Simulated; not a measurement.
# Simulated STM of Cr(100)-(2x1)-Sn surface alloy, part 3 of 3

Wanted: filled- and empty-state images of Cr(100)-(2x1)-Sn surface alloy.

Plane-wave DFT, PBE-D3(BJ), built-in PAW (the session's first sound run).

So far, work function, upper face (eV): step 2 (relaxation) 4.26; step 3 (band densities for the images) 4.29.

**4. Varying the input**

Level of this step: plane-wave DFT, PBE-D3(BJ), built-in PAW; Tersoff-Hamann images.

A run with a changed input: it repeats the earlier run that gave the images with kpoints.mp_grid.grid from [10, 20, 1] to [3, 5, 1]; its output block differs too.

input.yaml

```yaml
crystal:
  lattice:
    - [5.76, 0.0, 0.0]
    - [0.0, 2.88, 0.0]
    - [0.0, 0.0, 23.06]
  atoms:
    - { symbol: Cr, position: [0.0, 0.0, 0.3686036427], spin: 2.0 }
    - { symbol: Cr, position: [0.5, 0.0, 0.3686036427], spin: 2.0 }
    - { symbol: Cr, position: [0.25, 0.5, 0.4310494363], spin: -2.0 }
    - { symbol: Cr, position: [0.75, 0.5, 0.4310494363], spin: -2.0 }
    - { symbol: Cr, position: [0.0, 0.0, 0.4925259787], spin: 2.0 }
    - { symbol: Cr, position: [0.5, 0.0, 0.494667378], spin: 2.0 }
    - { symbol: Cr, position: [0.2458417473, 0.5, 0.5543000806], spin: -2.0 }
    - { symbol: Cr, position: [0.7541582527, 0.5, 0.5543000806], spin: -2.0 }
    - { symbol: Cr, position: [0.0, 0.0, 0.6131989196], spin: 2.0 }
    - { symbol: Sn, position: [0.5, 0.0, 0.6382557669] }
magnetization:
  spin_polarized: true
kpoints:
  mp_grid: { grid: [3, 5, 1] }
hamiltonian:
  xc: pbe
  dispersion: d3bj
scf:
  occupations: { method: fermi_dirac, width: 0.05 }
  convergence: { dr2_threshold: 1.0e-09 }
  n_extra_bands: 22
efield:
  axis: 3
  dipole_correction: true
  ramp_position: 0.97
  ramp_width: 0.06
output:
  band_densities: [{ e_range: [-0.7, 0] }, { e_range: [0, 0.7] }]
  write_potential: true
  write_density: true
  volumetric_format: npy
```

Launch:

```console
$ dft run input.yaml --threads 4 --pin off --max-ram 6144MiB --backend cpu --events-out ev --progress --plain --runs-dir out
```

Numbers of over 12 decimals in the logs are rounded to 6 here.

The log of the run:

```text
[...]
Crystal: 10 atoms, lattice volume = 382.538 Å³
Basis set: ecut = 420 eV, 7503 PW (Γ)
Bands: 92, of which v1, the nominal top of the filled ones, is band 70 counted from 1 (69 counted from 0)
Symmetry: 4 space group operations
k-points: 6 of 15
[...]
Starting moments: Σ|m| = 18 μB on 9 of 10 sites
[...]
SCF iter   1: F=—  HF=-36442.124251 eV  |F-HF|=—  |Δ(HF+E_count)|=         —  Δρ=7.26e-2 (↑6.97e-2 ↓7.26e-2)  dr2=6.29e1  dr2_m=6.41e0  M=2.752 μB ∫|m|=8.764 μB  β_m=0.79  ethr=3.10e-3  p=0.000 e·Å  D=2.27e-6 V/Å  ΔV_dip=-0.00 eV  dr2_dipole=4.06e-1  V_vac-E_F(+/−)=6.36/6.36 eV  ⟨swp⟩=9.8  Hψ=5276  notcnv=0  defer=2
[...]
SCF iter  17: F=-36422.055955 eV  HF=-36422.055955 eV  |F-HF|=6.84e-10  |Δ(HF+E_count)|=  2.76e-10  Δρ=2.11e-7 (↑2.11e-7 ↓1.72e-7)  dr2=6.91e-10  dr2_m=1.98e-11  M=4.642 μB ∫|m|=18.462 μB  ethr=1.00e-12  p=-0.053 e·Å  D=-2.50e-2 V/Å  ΔV_dip=0.58 eV  dr2_dipole=2.46e-11  V_vac-E_F(+/−)=4.37/3.79 eV  ⟨swp⟩=10.7  Hψ=4645  notcnv=0
SCF 1 converged in 17 iterations: F = -36422.055955 eV  dr2 = 6.91e-10
[...]
SCF converged after 17 iterations
Magnetization: 4.6422 μB (72.3211 up, 67.6789 down)
Absolute magnetization: 18.4635 μB (∫|ρ↑−ρ↓|, with the PAW one-centre terms)
[...]
Per-site moments (μB) at R_I (Å): [(2.606266, 1.028838), (2.646826, 1.028838), (-1.584329, 1.023543), (-1.584329, 1.023543), (1.199065, 1.019470), (1.333303, 1.019446), (-1.511279, 1.003954), (-1.511279, 1.003954), (2.258885, 1.003954), (-0.027880, 1.164165)]
Free energy (F): -36422.055955 eV
[...]
Internal energy: -36421.982410 eV  (E = F + TS)
E sigma→0 (E₀):  -36422.019183 eV
Entropy (-TS):   -0.073545 eV (-7.355 meV/atom)
Fermi energy:    3.456512 eV
Dipole field:    D = -0.025016 V/Å  (p = -0.052884 e·Å, saw-weighted, corrected)
Work function:   Φ+ = 4.3695 eV   Φ− = 3.7926 eV
[...]
--- Band table (eV; the first three rows and the last of 12) ---
  k-point 0 ↑: bands = [... 66 lower, 2.6593, 2.7250, 2.7954, 2.9961, 3.1981, 3.3709, 3.3927, 3.4523, ... 18 higher]
  k-point 1 ↑: bands = [... 66 lower, 2.5228, 2.5641, 2.8064, 2.9447, 3.0647, 3.3424, 3.4584, 3.5716, ... 18 higher]
  k-point 2 ↑: bands = [... 66 lower, 2.9404, 3.0491, 3.2120, 3.2164, 3.3431, 3.5732, 3.6570, 3.8461, ... 18 higher]
  k-point 5 ↓: bands = [... 66 lower, 2.9985, 3.4381, 4.0262, 4.5064, 4.5528, 4.5951, 4.6392, 4.6979, ... 18 higher]
--- Band densities, each state counted as filled ---
  window                                       electrons  max residual (eV)  cut levels
  e_range: [-0.7, 0]                 4.133333 + 3.000000             2.6e-6           0
  e_range: [0, 0.7]                  2.733333 + 1.533333             4.8e-4           0
```

It took 22 s on 4 threads of AMD EPYC 7B13 (Zen 3), shared host; peak memory 1.3 GiB.

```csv
quantity,this run,earlier run,difference
"work function, upper face (eV)",4.370,4.294,0.076
"work function, lower face (eV)",3.793,3.723,0.070
dipole along the normal (e·Å),-0.05288,-0.05234,-5.5e-4
total moment (μB),4.642,4.571,0.071
decay constant at -0.7 V (Å⁻¹),1.167,1.154,0.013
"corrugation at -0.7 V, setpoint from 3.5 Å (Å)",0.4442,0.4687,-0.024
"corrugation at -0.7 V, setpoint from 3.5 Å, polarised tip (Å)",0.3173,0.3389,-0.022
decay constant at +0.7 V (Å⁻¹),1.089,1.102,-0.012
"corrugation at +0.7 V, setpoint from 3.5 Å (Å)",0.5466,0.5828,-0.036
```

What moves beyond 0.01 in its unit (for the dipole 0.5 % and 5e-5 e·Å, for corrugations under 0.1 Å a tenth of their size): work function, upper face (+0.0757 eV), work function, lower face (+0.0697 eV), corrugation at +0.7 V, setpoint from 3.5 Å (-0.0362 Å), total moment (+0.0708 μB) and corrugation at -0.7 V, setpoint from 3.5 Å (-0.0244 Å), among others.

The change shows in the results, which are not taken further.

**5. The same run with other settings**

An input spoilt on purpose, to show how the run answers: it repeats the earlier run that gave the images with scf.occupations from method: fermi_dirac, width: 0.05 removed, and scf.max_iter set to 75; its output block differs too.

Changes to input.yaml since step 4:

```diff
@@ -19,3 +19,3 @@
 kpoints:
-  mp_grid: { grid: [3, 5, 1] }
+  mp_grid: { grid: [10, 20, 1] }
 hamiltonian:
@@ -24,5 +24,5 @@
 scf:
-  occupations: { method: fermi_dirac, width: 0.05 }
   convergence: { dr2_threshold: 1.0e-09 }
   n_extra_bands: 22
+  max_iter: 75
 efield:
```

The log of the run:

```text
Error: YAML parse error: `scf.occupations.method` is required: fixed only where the cell keeps a band gap throughout the run, explicit beside scf.occupations.values (under evaluate: without them), else a smearing such as fermi_dirac (scf.occupations.width is optional; its entry in the input reference gives the default)
```

Run time: 0.03 s. Hardware: 4 threads; peak memory 0.03 GiB.

The input was rejected at the start.

The program's message: “Error: YAML parse error: `scf.occupations.method` is required: fixed only where the cell keeps a band gap throughout the run, explicit beside scf.occupations.values (under evaluate: without them), els …”

The fault put into the input: no occupation method.

**6. What came out**

| Item | Value |
| --- | --- |
| work function | 4.29 eV |
| filled states, sample bias -0.2 V, setpoint the mean density at 3.5 Å | corrugation 0.58 Å, highest over Sn |
| filled states, sample bias -0.7 V, setpoint the mean density at 3.5 Å | corrugation 0.47 Å, highest over Sn |
| filled states, sample bias -1.5 V, setpoint the mean density at 3.5 Å | corrugation 0.55 Å, highest over Sn |
| empty states, sample bias +0.2 V, setpoint the mean density at 3.5 Å | corrugation 0.33 Å, highest over Sn |
| empty states, sample bias +0.7 V, setpoint the mean density at 3.5 Å | corrugation 0.58 Å, highest over Sn |
| empty states, sample bias +1.5 V, setpoint the mean density at 3.5 Å | corrugation 0.26 Å, highest over Sn |

What this shows: The bright spots lie over Sn in the filled states and over Sn in the empty states, with corrugations from 0.26 to 0.58 Å. Between 3 and 5 Å the density falls as exp(−2κz) with κ from 1.06 to 1.18 Å⁻¹, so the current drops by a factor of 8.3 to 11 per ångström. A spin-polarised tip changes the corrugation; over all biases run the largest change is from 0.26 to 0.43 Å. The Tersoff-Hamann model takes an s-wave tip and leaves out forces between tip and sample. The in-plane cell was held at the value typed in, not relaxed. The magnetic order is the one reached from the typed start; other orders were not compared. Spin-orbit coupling is left out, which matters for the bands of elements this heavy.

[Logs are printed without paths, hosts, clocks, repeated set-up lines and the standing remarks that a program may print on its own settings, such as how far it seeks lower states.]

[Hosts, paths, dates, database ids (printed as entryN), source tags and the programs' standing remarks are cut or masked in the printed files.]
